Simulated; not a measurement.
# BAs (honeycomb bilayer): the gap up the ladder of methods

What gap does each level of theory give for BAs (honeycomb bilayer), and in what time?

Program: an electronic-structure code. Level of theory: density functionals, hybrids and G0W0, plane waves, PAW. Results are calculated unless marked as measured.

Report form: the programs' logs are mostly left out.

In doubt: masses and optical values from hybrid runs of this build are listed as unsure (step 6), which bears on the screening that GW takes from such a start.

## (1) Set-up

The cell holds 4 atoms: 2 B and 2 As. Cell: a = 3.372 Å, b = 3.372 Å, c = 30.500 Å, α = 90.0°, β = 90.0°, γ = 120.0°. Regions: layer 1 (BAs-hc), 2 atoms (1 B and 1 As); layer 2 (BAs-hc), 2 atoms (1 B and 1 As). Vacuum lies along c.

The structure was relaxed with PBE-D3(BJ). The runs that relaxed it are not among those shown. The Coulomb interaction is cut off across the vacuum.

The logs state that the PAW files were generated under PBE.

## (2) PBE on the 6×6×1 mesh

Levels along a band path and on the mesh show where this functional puts the band edges.

This step: DFT, PBE, plane waves, PAW; PAW set soft_1.

Contents of input.yaml:

```yaml
crystal:
  lattice:
    - [3.3724150749, 0.0, 0.0]
    - [-1.6862075375, 2.920597127, 0.0]
    - [0.0, 0.0, 30.5]
  atoms:
    - { symbol: B, position: [0.3333333333, 0.6666666667, 0.4401952518] }
    - { symbol: As, position: [0.6666666667, 0.3333333333, 0.4402614248] }
    - { symbol: B, position: [0.3333333333, 0.6666666667, 0.5598047482] }
    - { symbol: As, position: [0.0, 0.0, 0.5597385752] }
  periodic: [true, true, false]
kpoints:
  mp_grid: { grid: [6, 6, 1] }
  band_path:
    path:
      - [0, 0, 0]
      - [0.5, 0, 0]
      - [0.3333333333333, 0.3333333333333, 0]
      - [0, 0, 0]
    npoints: 10
hamiltonian:
  xc: pbe
  pseudopotentials: { kind: paw, paw: { folder: soft_1 } }
scf:
  occupations: { method: fermi_dirac, width: 0.02 }
  n_extra_bands: 5
output:
  eigenvalues: true
  write_density: true
  write_potential: true
  elf: true
  volumetric_format: npy
```

The run is started by

```sh
$ dft run input.yaml --threads 4 --pin off --max-ram 17510MiB --backend cpu --events-out ev --progress --plain --runs-dir out
```

Run time: 2.9 s. Hardware: 4 threads of Arm Neoverse V1, shared host; peak memory 0.61 GiB; 11 s of CPU time.

Numbers from this step:

```
filled bands                    : 18
gap                             : 0.2655 eV
valence top at                  : K
conduction bottom at            : K
least direct gap                : 0.2655 eV
cell height                     : 30.50 Å
thickness between outer atoms   : 3.648 Å
ionisation potential (top face) : 4.986 eV
electron affinity (top face)    : 4.721 eV
```

Over mesh and path the gap is 0.265 eV, direct, at k = (0.333, 0.333, 0.000). The program's warnings for this run: xc potential rough in thin density.

## (3) PBE+SOC on the 6×6×1 mesh

This run has two-component orbitals with spin-orbit coupling.

This step: DFT, PBE with spin-orbit coupling, plane waves, PAW; PAW set soft_1.

input.yaml, the sections that differ from step 2:

```yaml
kpoints:
  mp_grid: { grid: [6, 6, 1] }
  band_path:
    path: [[0.0, 0.0, 0.0], [0.5, 0.0, 0.0], [0.3333333333, 0.3333333333, 0.0]]
    npoints: 1
hamiltonian:
  xc: pbe
  pseudopotentials: { kind: paw_fr, paw: { folder: soft_1 } }
scf:
  occupations: { method: fermi_dirac, width: 0.02 }
  n_extra_bands: 10
magnetization:
  noncollinear: true
  spin_orbit: true
# crystal, output: as in step 2
```

It took 12 s on 4 threads; peak memory 1.3 GiB.

This step gave:

```yaml
gap: 0.2662 eV
valence_top_at: K
conduction_bottom_at: K
least_direct_gap: 0.2662 eV
cell_height: 30.50 Å
thickness_between_outer_atoms: 3.648 Å
ionisation_potential_top_face: 4.987 eV
electron_affinity_top_face: 4.720 eV
```

Over mesh and listed points the gap is 0.266 eV, direct, at k = (0.333, 0.333, 0.000). PBE+SOC against PBE: 0.266 − 0.265 = +0.001 eV, with the same mesh, set of files (read in its fully relativistic form for the spin-orbit run) and cutoff, and both edges at the same k points. The spin-orbit run sees mesh and listed points alone, so its gap is an upper bound: the coupling can move an edge off these points, and the change over the zone, its sign included where it is small, is not known. The program's warnings for this run: xc potential rough in thin density.

## (4) HSE06 on the 6×6×1 mesh

HSE06 mixes in a quarter of exact exchange at short range.

This step: DFT, HSE06, plane waves, PAW; PAW set soft_1.

input.yaml, the sections that differ from step 3:

```yaml
hamiltonian:
  xc: hse06
  pseudopotentials: { kind: paw, paw: { folder: soft_1 } }
scf:
  occupations: { method: fixed }
  n_extra_bands: 5
output:
  eigenvalues: true
# crystal, kpoints: as in step 3
# magnetization: removed
```

It took 55 s on 4 threads; peak memory 3.8 GiB.

This step gave:

* gap: 0.6348 eV
* valence top at: K
* conduction bottom at: K
* least direct gap: 0.6348 eV
* ionisation potential (top face): 5.311 eV
* electron affinity (top face): 4.677 eV
* exact-exchange fraction: 0.25

Over mesh and listed points the gap is 0.635 eV, direct, at k = (0.333, 0.333, 0.000). HSE06 against PBE: 0.635 − 0.265 = +0.370 eV. The runs also differ in occupations, so how much of this comes from the functional alone is not known.

## (5) G0W0@PBE, 6×6×1 mesh, 443 empty bands, screening to 75 eV, PAW set soft_1 files

G0W0 replaces the xc potential by a self-energy built once from the orbitals of the start. Levels are corrected in the window of bands that the input names, at points of the mesh.

This step: G0W0 on PBE, plane waves, PAW; PAW set soft_1.

input.yaml, as its differences from that of step 4:

```diff
@@ -13,7 +13,4 @@
   mp_grid: { grid: [6, 6, 1] }
-  band_path:
-    path: [[0.0, 0.0, 0.0], [0.5, 0.0, 0.0], [0.3333333333, 0.3333333333, 0.0]]
-    npoints: 1
 hamiltonian:
-  xc: hse06
+  xc: pbe
   pseudopotentials: { kind: paw, paw: { folder: soft_1 } }
@@ -21,4 +18,8 @@
   occupations: { method: fixed }
-  n_extra_bands: 5
-output:
-  eigenvalues: true
+  convergence: { dr2_threshold: 1.0e-10 }
+gw:
+  n_empty_bands: 443
+  ecut_chi: 75.0
+  qp_bands: [v2, c2]
+  qp_kpoints: band_edges
+  screening: { model: contour_deformation }
```

It took 2.4 min on 4 threads; peak memory 2.6 GiB.

This step gave:

```
bands summed                                    : 461
plane waves in the screening matrix             : 469
G0W0 gap over the corrected points              : 0.4233 eV
k of the valence top                            : 0.3333, 0.3333, 0
k of the conduction bottom                      : 0.3333, 0.3333, 0
starting gap on the mesh                        : 0.2653 eV
Z at the valence top                            : 0.6125
Z at the conduction bottom                      : 0.6203
least direct G0W0 gap over the corrected points : 0.4233 eV
```

Over 5 of 7 irreducible mesh points the G0W0 gap is 0.423 eV, direct, at k = (0.333, 0.333, 0.000). The PBE gap of this run on the mesh is 0.265 eV. The two states that bound the G0W0 gap lie that far apart at the start, so the correction of the gap is 0.423 − 0.265 = +0.158 eV. The program marks 5 of the 20 corrected levels as in doubt (Z under floor), neither edge state among them.

## (6) G0W0@HSE06, 6×6×1 mesh, 205 empty bands, screening to 45 eV, PAW set soft_1 files

This step: G0W0 on HSE06, plane waves, PAW; PAW set soft_1.

input.yaml, as its differences from that of step 5:

```diff
@@ -14,3 +14,3 @@
 hamiltonian:
-  xc: pbe
+  xc: hse06
   pseudopotentials: { kind: paw, paw: { folder: soft_1 } }
@@ -18,6 +18,5 @@
   occupations: { method: fixed }
-  convergence: { dr2_threshold: 1.0e-10 }
 gw:
-  n_empty_bands: 443
-  ecut_chi: 75.0
+  n_empty_bands: 205
+  ecut_chi: 45
   qp_bands: [v2, c2]
```

It took 3.6 min on 4 threads; peak memory 6.3 GiB.

This step gave:

| Item | Value |
| --- | --- |
| bands summed | 223 |
| plane waves in the screening matrix | 195 |
| G0W0 gap over the corrected points | 0.6441 eV |
| k of the valence top | 0.3333, 0.3333, 0 |
| k of the conduction bottom | 0.3333, 0.3333, 0 |
| starting gap on the mesh | 0.6348 eV |
| Z at the valence top | 0.6523 |
| Z at the conduction bottom | 0.6562 |
| least direct G0W0 gap over the corrected points | 0.6441 eV |

Over 5 of 7 irreducible mesh points the G0W0 gap is 0.644 eV, direct, at k = (0.333, 0.333, 0.000). The HSE06 gap of this run on the mesh is 0.635 eV. The two states that bound the G0W0 gap lie that far apart at the start, so the correction of the gap is 0.644 − 0.635 = +0.009 eV. G0W0@HSE06 against G0W0@PBE with 461 bands: 0.644 − 0.423 = +0.221 eV. The runs also differ in empty bands (443 and 205) and screening cutoff (eV) (75.0 and 45), so how much of this comes from the start alone is not known. The program marks 3 of the 20 corrected levels as in doubt (Σc rises, Z under floor, Z outside unit interval, energies apart), neither edge state among them.

## (7) The ladder

Each gap is the least one over the points named; times are wall times on shared hosts, not benchmarks. A G0W0 time includes the run's own self-consistent start. Runs with listed points see these and the mesh alone, so an edge that moves elsewhere is missed. Rows marked * are further runs, not shown as steps, whose inputs differ from the G0W0 step on the same start in the columns given; solver thresholds can differ too.

```tsv
level	mesh	files, cutoff	bands summed, screening	points	gap (eV)	valence top	conduction bottom	least direct gap (eV)	time
PBE	6×6×1	soft_1 PAW, 420 eV	-	mesh and path	0.265	(0.333, 0.333, 0.000)	(0.333, 0.333, 0.000)	0.265	2.9 s
PBE+SOC	6×6×1	soft_1 PAW, 420 eV	-	mesh and listed points	0.266	(0.333, 0.333, 0.000)	(0.333, 0.333, 0.000)	0.266	12 s
HSE06	6×6×1	soft_1 PAW, 420 eV	-	mesh and listed points	0.635	(0.333, 0.333, 0.000)	(0.333, 0.333, 0.000)	0.635	55 s
G0W0@PBE*	6×6×1	soft_1 PAW, 420 eV	197, 41 eV	5 of 7 irreducible mesh points	0.400	(0.333, 0.333, 0.000)	(0.333, 0.333, 0.000)	0.400	32 s
G0W0@PBE	6×6×1	soft_1 PAW, 420 eV	461, 75 eV	5 of 7 irreducible mesh points	0.423	(0.333, 0.333, 0.000)	(0.333, 0.333, 0.000)	0.423	2.4 min
G0W0@HSE06	6×6×1	soft_1 PAW, 420 eV	223, 45 eV	5 of 7 irreducible mesh points	0.644	(0.333, 0.333, 0.000)	(0.333, 0.333, 0.000)	0.644	3.6 min
```

## (8) Results

```yaml
pbe_over_mesh_and_path: 0.265 eV
pbe_soc_over_mesh_and_listed_points: 0.266 eV
hse06_over_mesh_and_listed_points: 0.635 eV
g0w0_pbe_461_bands_6x6x1_over_5_of_7_irreducible_mesh_points: 0.423 eV
g0w0_hse06_over_5_of_7_irreducible_mesh_points: 0.644 eV
known_limits: finite bands, screening cutoff and k mesh; no spin-orbit coupling in G0W0
```

What this shows: The rows run from 0.265 eV (PBE) to 0.644 eV (G0W0@HSE06). They differ in bands and screening cutoff of G0W0 and the points over which the gap was sought as well as in level, so only pairs that share these are like for like. PBE+SOC against PBE: 0.266 − 0.265 = +0.001 eV, with the same mesh, set of files (read in its fully relativistic form for the spin-orbit run) and cutoff, and both edges at the same k points. The spin-orbit run sees mesh and listed points alone, so its gap is an upper bound: the coupling can move an edge off these points, and the change over the zone, its sign included where it is small, is not known. G0W0@PBE (461 bands, 6×6×1) moves the gap of its own start on the mesh by 0.423 − 0.265 = +0.158 eV, between the same two levels. Both edges that PBE shows over mesh and path lie at k points where levels were corrected. Levels at other points were not corrected, so a lower G0W0 gap elsewhere in the zone is not ruled out. G0W0@HSE06 moves the gap of its own start on the mesh by 0.644 − 0.635 = +0.009 eV, between the same two levels. Both edges that HSE06 shows over mesh and listed points lie at k points where levels were corrected. Levels at other points were not corrected, so a lower G0W0 gap elsewhere in the zone is not ruled out. What spin-orbit coupling does to the G0W0 levels was not computed, so no sum with the G0W0 gap is formed. For G0W0@PBE: from 197 bands and 41 eV to 461 bands and 75 eV the gap moves by 0.423 − 0.400 = +0.023 eV; bands and screening cutoff rise together, so their parts are not told apart. Two runs can't test a law of convergence, so the limit is not known. The other G0W0 rows are shown at one basis each (223 bands), so their distance from the limit is not known here. For G0W0@PBE (461 bands, 6×6×1): the program marks 5 of the 20 corrected levels as in doubt (Z under floor), neither edge state among them. For G0W0@HSE06: the program marks 3 of the 20 corrected levels as in doubt (Σc rises, Z under floor, Z outside unit interval, energies apart), neither edge state among them. The G0W0 runs are scalar-relativistic. No pair of G0W0 runs that differ in the mesh alone is shown (6×6×1 is a supercell whose nearest images lie 20 Å apart), so the error from the mesh is not known here. G0W0 is shown with one set of atomic data (soft_1 PAW), so the error from the files is not known here.

[Paths, hosts, dates, memory and timing lines, banners, echoed tables and standing remarks are left out of the program output.]

[Logs are printed without paths, hosts, clocks, repeated set-up lines and the standing remarks that a program may print on its own settings, such as how far it seeks lower states.]

[Runs of the session that timed out or met a known fault of the program may be left out.]

[Cells called generated may have been cut or substituted from an entry of the Crystallography Open Database or the Materials Project.]

[Hosts, paths, dates, database ids (printed as entryN), source tags and the programs' standing remarks are cut or masked in the printed files.]
